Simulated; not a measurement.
**Surface bands of Ge(111)-(1x1)-Sb, top site, H below**

The cell holds 12 atoms: 1 H, 10 Ge and 1 Sb. Its edges and angles: a = 4.002 Å, b = 4.002 Å, c = 35.978 Å, α = 90.0°, β = 90.0°, γ = 120.0°. Vacuum lies along c.

```
method                                              : plane-wave DFT, PBE, built-in PAW (and 2 further levels or steps)
program                                             : unnamed code
settings of one run                                 : cutoff 420 eV, 12×12×1 k-mesh, smearing width 0.05 eV, surface Ge(111)-(1x1)-Sb, top site, H below, PAW set soft 2
cost                                                : 5 runs, 51 min in all on 4 threads of Arm Neoverse V1, shared host (the runs of this entry)
notes                                               : The program’s warnings: xc potential rough in thin density. The in-plane lattice is held at a typed value, so part of the relaxation answers the strain against the functional’s own lattice constant. Image-potential states are missing at this level, since the potential falls off too fast in the vacuum.
work function, upper face                           : 4.47 eV
work function, lower face                           : 4.28 eV
largest split over 2k that stays linear in k        : 0.460 eV Å
surface-weighted level nearest the Fermi level at K : -1.22 eV
surface-weighted level nearest the Fermi level at M : 0.992 eV
```

5 levels at the symmetry points, from 3 eV under the Fermi level to 2.0 eV over it, pass the bound for weight on the outer layers; the nearest lies at +0.99 eV at M. Levels are listed where the outer two layers of both faces together hold 0.3 more of the projected weight than an even spread would give them (0.9 at most); these levels are without spin-orbit coupling; free-electron-like surface states are only partly caught by such projections, and levels that are merely confined by the slab can pass too.

[Logs are printed without paths, hosts, clocks, repeated set-up lines and the standing remarks that a program may print on its own settings, such as how far it seeks lower states.]

[Hosts, paths, dates, database ids (printed as entryN), source tags and the programs' standing remarks are cut or masked in the printed files.]

[Maps of the electrostatic potential energy from the program leave out the sawtooth potential of an applied field or a dipole correction, so their vacuum need not be flat; planar profiles and work functions include it.]
